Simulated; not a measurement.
# GaN/AlN: band offsets and transmission through a thin layer, part 5 of 6

Wanted: offsets, T(E) and decay with thickness for GaN/AlN. The lead is GaN zinc blende(001) and the layer set into it AlN zinc blende(001), on a common net of side 3.217 Å (+0.0 % and +3.4 % against typed lattice constants near PBE's). Layer spacings come from each crystal relaxed along the normal on that net, and the joins take bond lengths estimated from both crystals. The first steps treat the bulk crystals alone. LDA has lattice constants of its own, so the true strain differs. A measured valence offset exists (0.60 eV, GaN higher) and is compared at the end.

LDA DFT, plane waves, PAW files (the session's first sound run).

So far. Step 10 (T(E) of the stack, stack GaN 16 / AlN 12, barrier …): At the listed wavevectors the lead's channels close after +0.18 eV and open again at +1.93 eV (grid energies). At +2.13 eV, 0.2 eV over the upper of these grid energies, the mean transmission is 0.0087, and at -0.02 eV it is 0.029. In the worse lead the potential repeats within 1.2 meV, which the program lets pass. Step 12 (Aligning the bands): The valence offset is -0.75 eV.

### 14. Relaxing the interfaces

This step: LDA DFT, plane waves, PAW files.

The stack is relaxed at a fixed cell, since the spacings at the joins were only estimated. The total length stays as laid. The atoms in the middle of the lead are held.

File input.yaml:

```yaml
crystal:
  lattice:
    - [3.217, 0.0, 0.0]
    - [0.0, 3.217, 0.0]
    - [0.0, 0.0, 29.6415167994]
  atoms:
    - { symbol: "N", position: [0.5, 0.0, 0.0] }
    - { symbol: Ga, position: [0.5, 0.5, 0.03668039] }
    - { symbol: "N", position: [0.0, 0.5, 0.07336078] }
    - { symbol: Ga, position: [0.0, 0.0, 0.11004117] }
    - { symbol: "N", position: [0.5, 0.0, 0.14672156] }
    - { symbol: Ga, position: [0.5, 0.5, 0.18340195] }
    - { symbol: "N", position: [0.0, 0.5, 0.22008234] }
    - { symbol: Ga, position: [0.0, 0.0, 0.25676273] }
    - { symbol: "N", position: [0.5, 0.0, 0.29344312] }
    - { symbol: Ga, position: [0.5, 0.5, 0.33012351] }
    - { symbol: "N", position: [0.0, 0.5, 0.3668039] }
    - { symbol: Ga, position: [0.0, 0.0, 0.40348429] }
    - { symbol: "N", position: [0.5, 0.0, 0.4401646801] }
    - { symbol: Ga, position: [0.5, 0.5, 0.4768450701] }
    - { symbol: "N", position: [0.0, 0.5, 0.5135254601] }
    - { symbol: Ga, position: [0.0, 0.0, 0.5502058501] }
    - { symbol: "N", position: [0.5, 0.0, 0.5860774786] }
    - { symbol: Al, position: [0.5, 0.5, 0.6205016936] }
    - { symbol: "N", position: [0.0, 0.5, 0.6549259087] }
    - { symbol: Al, position: [0.0, 0.0, 0.6893501237] }
    - { symbol: "N", position: [0.5, 0.0, 0.7237743387] }
    - { symbol: Al, position: [0.5, 0.5, 0.7581985537] }
    - { symbol: "N", position: [0.0, 0.5, 0.7926227687] }
    - { symbol: Al, position: [0.0, 0.0, 0.8270469837] }
    - { symbol: "N", position: [0.5, 0.0, 0.8614711988] }
    - { symbol: Al, position: [0.5, 0.5, 0.8958954138] }
    - { symbol: "N", position: [0.0, 0.5, 0.9303196288] }
    - { symbol: Al, position: [0.0, 0.0, 0.9647438438] }
kpoints:
  mp_grid: { grid: [8, 8, 1] }
scf:
  occupations: { method: fixed }
  max_iter: 120
hamiltonian:
  xc: lda
output:
  eigenvalues: false
  forces: true
relax:
  f_tol: 0.03
  max_steps: 40
  constraints: [{ sites: [2, 3, 4, 5, 6, 7, 8, 9, 10, 11, 12, 13] }]
```

Run with:

```sh
$ dft run input.yaml --threads 4 --pin off --max-ram 16384MiB --backend cpu --events-out ev --progress --plain --runs-dir out
```

Numbers of over 12 decimals in the logs are rounded to 6 here.

The program printed:

```text
settings of this run that can trade accuracy for cost: output.eigenvalues: false. Do not mix this run's numbers with those of runs without the same settings; the input reference describes each key
[...]
Crystal: 28 atoms, lattice volume = 306.763 Å³
Basis set: ecut = 420 eV, 6011 PW (Γ)
Bands: 124, of which v1, the nominal top of the filled ones, is band 96 counted from 1 (95 counted from 0)
Symmetry: 4 space group operations
[...]
k-points: 25 of 64
[...]
SCF iter   1: F=—  HF=-37995.116919 eV  |F-HF|=—  |Δ(HF+E_count)|=         —  Δρ=1.15e-2  dr2=4.47e-1  ethr=1.77e-3  ⟨swp⟩=5.0  Hψ=9966  notcnv=0  defer=626
[...]
SCF iter   6: F=-37994.984542 eV  HF=-37994.984543 eV  |F-HF|=1.49e-6  |Δ(HF+E_count)|=   7.27e-6  Δρ=2.72e-5  dr2=1.91e-6  ethr=1.17e-8  ⟨swp⟩=4.0  Hψ=9809  notcnv=0
SCF 1 converged in 6 iterations: F = -37994.984542 eV  dr2 = 1.91e-6
[...]
relax step   1: F+E_penalty+E_count = -37994.98454159 eV  Δ(F+E_penalty+E_count) = +0.000e0 eV  max|allowed force component| = 5.050e-1 eV/Å  Δτ_max = 0.0000 Å  (6 SCF iters, dr2 threshold 2.25e-5 eV, accepted)
[...]
SCF iter   5: F=-37994.996883 eV  HF=-37994.996886 eV  |F-HF|=2.23e-6  |Δ(HF+E_count)|=   2.84e-6  Δρ=2.89e-5  dr2=2.45e-6  ethr=8.30e-9  ⟨swp⟩=3.9  Hψ=8412  notcnv=0
SCF 2 converged in 5 iterations: F = -37994.996883 eV  dr2 = 2.45e-6
relax step   2: F+E_penalty+E_count = -37994.99688348 eV  Δ(F+E_penalty+E_count) = -1.234e-2 eV  max|allowed force component| = 2.376e-1 eV/Å  Δτ_max = 0.0207 Å  (5 SCF iters, dr2 threshold 1.59e-5 eV, accepted)
SCF iter   1: F=—  HF=-37995.001498 eV  |F-HF|=—  |Δ(HF+E_count)|=         —  Δρ=1.12e-3  dr2=4.44e-3  ethr=2.25e-5  ⟨swp⟩=3.6  Hψ=5923  notcnv=0  defer=548
[...]
SCF iter   5: F=-37995.000068 eV  HF=-37995.000070 eV  |F-HF|=1.54e-6  |Δ(HF+E_count)|=   2.11e-6  Δρ=2.37e-5  dr2=1.59e-6  ethr=1.84e-9  ⟨swp⟩=4.0  Hψ=10052  notcnv=0
SCF 3 converged in 5 iterations: F = -37995.000068 eV  dr2 = 1.59e-6
[...]
relax step   3: F+E_penalty+E_count = -37995.00006826 eV  Δ(F+E_penalty+E_count) = -3.185e-3 eV  max|allowed force component| = 2.698e-3 eV/Å  Δτ_max = 0.0166 Å  (5 SCF iters, dr2 threshold 3.53e-6 eV, accepted)
[...]
SCF iter   3: F=-37995.000069 eV  HF=-37995.000069 eV  |F-HF|=1.62e-8  |Δ(HF+E_count)|=   2.08e-8  Δρ=4.99e-6  dr2=7.84e-8  ethr=5.21e-11  ⟨swp⟩=3.7  Hψ=8421  notcnv=0
SCF 4 converged in 3 iterations: F = -37995.000069 eV  dr2 = 7.84e-8
relax step   4: F+E_penalty+E_count = -37995.00006930 eV  Δ(F+E_penalty+E_count) = -1.042e-6 eV  max|allowed force component| = 2.797e-3 eV/Å  Δτ_max = 0.0000 Å  (3 SCF iters, accepted)
SCF converged after 3 iterations
Free energy (F): -37995.000069 eV
[...]
Internal energy: -37995.000069 eV  (E = F + TS)
E sigma→0 (E₀):  -37995.000069 eV
Fermi energy:    8.574015 eV
[...]
--- Forces (eV/Å), atoms counted from 1 ---
  atom   1  N      0.00000000     0.00000000     0.00067142
  atom   2  Ga    -0.00000000     0.00000000    -0.00203424
  atom   3  N      0.00000000     0.00000000     0.00141571
  atom   4  Ga    -0.00000000     0.00000000    -0.00212345
  atom   5  N     -0.00000000     0.00000000    -0.00235287
  atom   6  Ga     0.00000000     0.00000000     0.00056440
  atom   7  N     -0.00000000     0.00000000    -0.00033798
  atom   8  Ga     0.00000000     0.00000000     0.00021048
  atom   9  N     -0.00000000     0.00000000    -0.00004617
  atom  10  Ga    -0.00000000     0.00000000    -0.00019841
  atom  11  N      0.00000000     0.00000000     0.00025245
  atom  12  Ga    -0.00000000     0.00000000    -0.00056393
  atom  13  N      0.00000000     0.00000000     0.00226913
  atom  14  Ga     0.00000000     0.00000000     0.00220056
  atom  15  N     -0.00000000     0.00000000    -0.00059255
  atom  16  Ga    -0.00000000     0.00000000    -0.00006317
  atom  17  N     -0.00000000     0.00000000    -0.00073904
  atom  18  Al     0.00000000     0.00000000     0.00279676
  atom  19  N     -0.00000000     0.00000000    -0.00136436
  atom  20  Al    -0.00000000     0.00000000    -0.00080824
  atom  21  N      0.00000000     0.00000000     0.00048050
  atom  22  Al    -0.00000000     0.00000000    -0.00036725
  atom  23  N      0.00000000     0.00000000     0.00019787
  atom  24  Al    -0.00000000     0.00000000    -0.00031722
  atom  25  N      0.00000000     0.00000000     0.00055975
  atom  26  Al    -0.00000000     0.00000000    -0.00034665
  atom  27  N      0.00000000     0.00000000     0.00066530
  atom  28  Al     0.00000000     0.00000000     0.00020942
  max |Σ_I F_I| component: 2.38e-4 eV/Å
--- Relaxed structure (4 steps of the walk, 4 accepted, 0 SCFs on fresh bases) ---
  F+E_penalty+E_count = -37995.00006930 eV   max|allowed force component| = 2.797e-3 eV/Å
  atoms:
    - { symbol: N, position: [0.500000, 0.0, -0.000448493] }
    - { symbol: Ga, position: [0.500000, 0.500000, 0.036559] }
    - { symbol: N, position: [0.0, 0.500000, 0.07336078] }
    - { symbol: Ga, position: [0.0, 0.0, 0.110041] }
    - { symbol: N, position: [0.500000, 0.0, 0.14672156] }
    - { symbol: Ga, position: [0.500000, 0.500000, 0.183402] }
    - { symbol: N, position: [0.0, 0.500000, 0.220082] }
    - { symbol: Ga, position: [0.0, 0.0, 0.256763] }
    - { symbol: N, position: [0.500000, 0.0, 0.29344312] }
    - { symbol: Ga, position: [0.500000, 0.500000, 0.33012351] }
    - { symbol: N, position: [0.0, 0.500000, 0.366804] }
    - { symbol: Ga, position: [0.0, 0.0, 0.403484] }
    - { symbol: N, position: [0.500000, 0.0, 0.4401646801] }
    - { symbol: Ga, position: [0.500000, 0.500000, 0.476845] }
    - { symbol: N, position: [0, 0.500000, 0.513525] }
    - { symbol: Ga, position: [1.9026798985743304e-19, 0.0, 0.550330] }
    - { symbol: N, position: [0.500000, 0.0, 0.587334] }
    - { symbol: Al, position: [0.500000, 0.500000, 0.621395] }
    - { symbol: N, position: [1.2306555312793159e-18, 0.500000, 0.655728] }
    - { symbol: Al, position: [1.2350777262303082e-18, 0.0, 0.690155] }
    - { symbol: N, position: [0.500000, 0.0, 0.724585] }
    - { symbol: Al, position: [0.500000, 0.500000, 0.759014] }
    - { symbol: N, position: [1.2617656006388726e-18, 0.500000, 0.793445] }
    - { symbol: Al, position: [1.2727635568475884e-18, 0.0, 0.827876] }
    - { symbol: N, position: [0.500000, 0.0, 0.862304] }
    - { symbol: Al, position: [0.500000, 0.500000, 0.896735] }
    - { symbol: N, position: [1.2885936761885043e-18, 0.500000, 0.931159] }
    - { symbol: Al, position: [1.1420596603357883e-18, 0.0, 0.965488] }
[...]
```

The job ended after 42 s (4 threads of Intel Xeon Platinum 8488C (Sapphire Rapids), shared host; peak memory 1.4 GiB; 2.7 min of CPU time).

Relaxation path:

```
step  energy less that of the first step (eV)  largest force component (eV/Å)
   1                                   0.0000                          0.5050
   2                                  -0.0123                          0.2376
   3                                  -0.0155                          0.0027
   4                                  -0.0155                          0.0028
```

The run keeps the 4 symmetry operations that it works with, so distortions that break them were not tested.

The atoms that moved most (Å):

```
atom     dx     dy     dz  length
 N17  0.000  0.000  0.037   0.037
Al18  0.000  0.000  0.026   0.026
 N27  0.000  0.000  0.025   0.025
Al26  0.000  0.000  0.025   0.025
 N25  0.000  0.000  0.025   0.025
Al24  0.000  0.000  0.025   0.025
 N23  0.000  0.000  0.024   0.024
Al22  0.000  0.000  0.024   0.024
```

The relaxed structure:

```xyz
28
Lattice="3.2170 0.0000 0.0000 0.0000 3.2170 0.0000 0.0000 0.0000 29.6415" Properties=species:S:1:pos:R:3 pbc="T T T"
N     1.6085    0.0000   -0.0133
Ga    1.6085    1.6085    1.0837
N     0.0000    1.6085    2.1745
Ga    0.0000    0.0000    3.2618
N     1.6085    0.0000    4.3490
Ga    1.6085    1.6085    5.4363
N     0.0000    1.6085    6.5236
Ga    0.0000    0.0000    7.6108
N     1.6085    0.0000    8.6981
Ga    1.6085    1.6085    9.7854
N     0.0000    1.6085   10.8726
Ga    0.0000    0.0000   11.9599
N     1.6085    0.0000   13.0471
Ga    1.6085    1.6085   14.1344
N     0.0000    1.6085   15.2217
Ga    0.0000    0.0000   16.3126
N     1.6085    0.0000   17.4095
Al    1.6085    1.6085   18.4191
N     0.0000    1.6085   19.4368
Al    0.0000    0.0000   20.4572
N     1.6085    0.0000   21.4778
Al    1.6085    1.6085   22.4983
N     0.0000    1.6085   23.5189
Al    0.0000    0.0000   24.5395
N     1.6085    0.0000   25.5600
Al    1.6085    1.6085   26.5806
N     0.0000    1.6085   27.6010
Al    0.0000    0.0000   28.6185
```

Numbers from this step:

* free energy: -37995.0001 eV
* Fermi energy: 8.574 eV

The largest force component on a free atom ends at 0.0028 eV/Å.

### 15. T(E) with relaxed joins, stack GaN 16 / AlN 12, barrier thickness 12.27 Å

This step: LDA DFT, plane waves, PAW files; ballistic transmission by layer matching, the first crystal as both leads.

T(E) again on the relaxed positions.

File input.yaml:

```yaml
crystal:
  lattice:
    - [3.217, 0.0, 0.0]
    - [0.0, 3.217, 0.0]
    - [0.0, 0.0, 29.6415167994]
  atoms:
    - { symbol: "N", position: [0.5, 0.0, -0.0004484929] }
    - { symbol: Ga, position: [0.5, 0.5, 0.036558839] }
    - { symbol: "N", position: [0.0, 0.5, 0.07336078] }
    - { symbol: Ga, position: [0.0, 0.0, 0.11004117] }
    - { symbol: "N", position: [0.5, 0.0, 0.14672156] }
    - { symbol: Ga, position: [0.5, 0.5, 0.18340195] }
    - { symbol: "N", position: [0.0, 0.5, 0.22008234] }
    - { symbol: Ga, position: [0.0, 0.0, 0.25676273] }
    - { symbol: "N", position: [0.5, 0.0, 0.29344312] }
    - { symbol: Ga, position: [0.5, 0.5, 0.33012351] }
    - { symbol: "N", position: [0.0, 0.5, 0.3668039] }
    - { symbol: Ga, position: [0.0, 0.0, 0.40348429] }
    - { symbol: "N", position: [0.5, 0.0, 0.4401646801] }
    - { symbol: Ga, position: [0.5, 0.5, 0.4768450701] }
    - { symbol: "N", position: [0.0, 0.5, 0.5135252636] }
    - { symbol: Ga, position: [0.0, 0.0, 0.5503298482] }
    - { symbol: "N", position: [0.5, 0.0, 0.5873343497] }
    - { symbol: Al, position: [0.5, 0.5, 0.62139499] }
    - { symbol: "N", position: [0.0, 0.5, 0.6557279295] }
    - { symbol: Al, position: [0.0, 0.0, 0.6901550265] }
    - { symbol: "N", position: [0.5, 0.0, 0.724584672] }
    - { symbol: Al, position: [0.5, 0.5, 0.7590142531] }
    - { symbol: "N", position: [0.0, 0.5, 0.793445064] }
    - { symbol: Al, position: [0.0, 0.0, 0.8278764464] }
    - { symbol: "N", position: [0.5, 0.0, 0.8623040454] }
    - { symbol: Al, position: [0.5, 0.5, 0.8967347378] }
    - { symbol: "N", position: [0.0, 0.5, 0.9311594081] }
    - { symbol: Al, position: [0.0, 0.0, 0.9654881265] }
kpoints:
  mp_grid: { grid: [8, 8, 1] }
scf:
  occupations: { method: fixed }
  max_iter: 120
hamiltonian:
  xc: lda
output:
  eigenvalues: true
  transmission:
    leads: [[7, 9]]
    kpoints: [[0.0, 0.0]]
    e_range: [-1.5, 3.7]
    de: 0.07
  write_potential: true
  write_density: true
  volumetric_format: npy
checkpoint:
  write: relaxed.run
  compress: false
  write_wavefunctions: false
```

The program printed:

```text
Warning: the atoms were moved onto the symmetric positions of the space group found under crystal.symmetry.tolerance 1.0e-5 (fractional; no operation is sought that the atoms, as they stand in a round, miss by more than twice it, and no atom is moved by as much as it), and the run uses the moved positions. Before a round's move an operation carried an atom to 1.19e-4 Å from where it should land, the largest such dist [...]
[...]
Crystal: 28 atoms, lattice volume = 306.763 Å³
Basis set: ecut = 420 eV, 6011 PW (Γ)
Bands: 124, of which v1, the nominal top of the filled ones, is band 96 counted from 1 (95 counted from 0)
Symmetry: 8 space group operations
[...]
k-points: 15 of 64
[...]
SCF iter   1: F=—  HF=-37995.130234 eV  |F-HF|=—  |Δ(HF+E_count)|=         —  Δρ=1.15e-2  dr2=4.34e-1  ethr=1.77e-3  ⟨swp⟩=4.9  Hψ=6143  notcnv=0  defer=361
[...]
SCF iter   8: F=-37995.000069 eV  HF=-37995.000069 eV  |F-HF|=6.28e-9  |Δ(HF+E_count)|=   2.86e-8  Δρ=2.28e-6  dr2=1.51e-8  ethr=5.21e-11  ⟨swp⟩=13.5  Hψ=8537  notcnv=0
SCF 1 converged in 8 iterations: F = -37995.000069 eV  dr2 = 1.51e-8
[...]
transmission: 7 of 42 steps passed
transmission: 11 of 42 steps passed
[...]
transmission: 42 of 42 steps passed
SCF converged after 8 iterations
Free energy (F): -37995.000069 eV
[...]
Internal energy: -37995.000069 eV  (E = F + TS)
E sigma→0 (E₀):  -37995.000069 eV
Fermi energy:    8.574017 eV
[...]
--- Band table (eV; the first three rows and the last of 15) ---
  k-point 0: bands = [... 92 lower, 8.2242, 8.4593, 8.4593, 8.5740, 10.7301, 11.1855, 11.4320, 11.7432, ... 24 higher]
  k-point 1: bands = [... 92 lower, 8.1906, 8.3829, 8.4073, 8.4661, 11.4462, 11.6858, 11.8774, 12.2343, ... 24 higher]
  k-point 2: bands = [... 92 lower, 8.0646, 8.1047, 8.1073, 8.2281, 12.5776, 12.6565, 12.7189, 12.9299, ... 24 higher]
  k-point 14: bands = [... 92 lower, 6.2665, 6.2914, 6.2914, 6.3113, 11.5837, 11.6244, 12.2479, 12.2580, ... 24 higher]
--- Transmission ---
  basis      : 89 plane waves across, 42 finite elements along
  points     : 1, as listed
[...]
channels       : 0.000000e0 a spin
[...]
slowest decay  : 0.1338 /Å at (0.0000, 0.0000)
  junction   : crystal 0 to crystal 0, 9.75 to 37.22 Å
    transmission   : 0.000000e0 a spin
[...]
```

It took 15 s on 4 threads; peak memory 1.2 GiB; 58 s of CPU time.

Numbers from this step:

```
gap on the k-mesh                : 2.156 eV
potential step in the lower lead : 0.4 meV
```

One spin. Table of transmission, mean over the listed wavevectors by energy, zero at the highest filled level on the SCF mesh:

```
energy (eV)  transmission, mean over the listed wavevectors
      -1.50                                            2.64
      -1.43                                            2.73
      -1.36                                            2.65
      -1.22                                            2.30
      -1.08                                            2.40
      -1.01                                            2.79
      -0.94                                            2.74
      -0.80                                           0.852
      -0.66                                           0.438
      -0.52                                           0.257
      -0.38                                           0.159
      -0.24                                           0.102
      -0.10                                          0.0645
      -0.03                                          0.0488
       0.04                                          0.0333
       0.18                                               0
       0.32                                               0
       0.46                                               0
       0.60                                               0
       0.74                                               0
       0.88                                               0
       1.02                                               0
       1.16                                               0
       1.30                                               0
       1.44                                               0
       1.58                                               0
       1.72                                               0
       1.86                                               0
       2.00                                         0.00327
       2.14                                         0.00706
       2.28                                          0.0117
       2.42                                          0.0192
       2.56                                          0.0540
       2.70                                         0.00889
       2.84                                          0.0232
       2.98                                          0.0298
       3.12                                           0.297
       3.26                                           0.928
       3.40                                            1.09
       3.54                                            1.27
       3.68                                            1.49
```

At the listed wavevectors the lead's channels close after +0.11 eV and open again at +1.93 eV (grid energies). At +2.13 eV, 0.2 eV over the upper of these grid energies, the mean transmission is 0.0068, and at -0.09 eV it is 0.062. In the worse lead the potential repeats within 0.4 meV, which the program lets pass.

### 16. Band offsets on the relaxed joins

This step: Band offsets by the line-up of averaged potentials, LDA DFT, plane waves, PAW files.

The spacings at the joins set the interface dipole, so the alignment is repeated on the relaxed stack.

File align.yaml:

```yaml
offset:
  left: { bulk: { run: GaN.run }, window: [5.968, 10.317], period: 2.1745 }
  right: { bulk: { run: AlN.run }, window: [20.956, 25.037], period: 2.0408 }
  interface: { run: relaxed.run, axis: 3 }
```

Run with:

```sh
$ dft align-bands align.yaml -- --threads 4 --pin off
```

The program printed:

```text
valence offset -0.586 eV, conduction offset +0.471 eV (right less left)
[...]
line-up +0.2354 eV
```

Wall time 0.11 s (4 threads).

Numbers from this step:

| Item | Value |
| --- | --- |
| valence-band offset | -0.5855 eV |
| conduction-band offset | 0.4709 eV |
| line-up of the mean potentials | 0.2354 eV |
| climb of the potential across the left window | 1.93e-4 eV |
| climb of the potential across the right window | 6.57e-5 eV |

The valence offset is -0.59 eV. Inside the windows the averaged potential varies by 5.0e-4 eV at most, within the program's limit of 0.03 eV. By hand: the valence edge lies +4.460 eV from the mean potential in the first crystal and +3.639 eV in the second, and the means differ by +0.235 eV across the join, so the offset is (+3.639) − (+4.460) + (+0.235) = -0.586 eV.

(Continued in part 6 of 6.)

[Logs are printed without paths, hosts, clocks, repeated set-up lines and the standing remarks that a program may print on its own settings, such as how far it seeks lower states.]

[Hosts, paths, dates, database ids (printed as entryN), source tags and the programs' standing remarks are cut or masked in the printed files.]
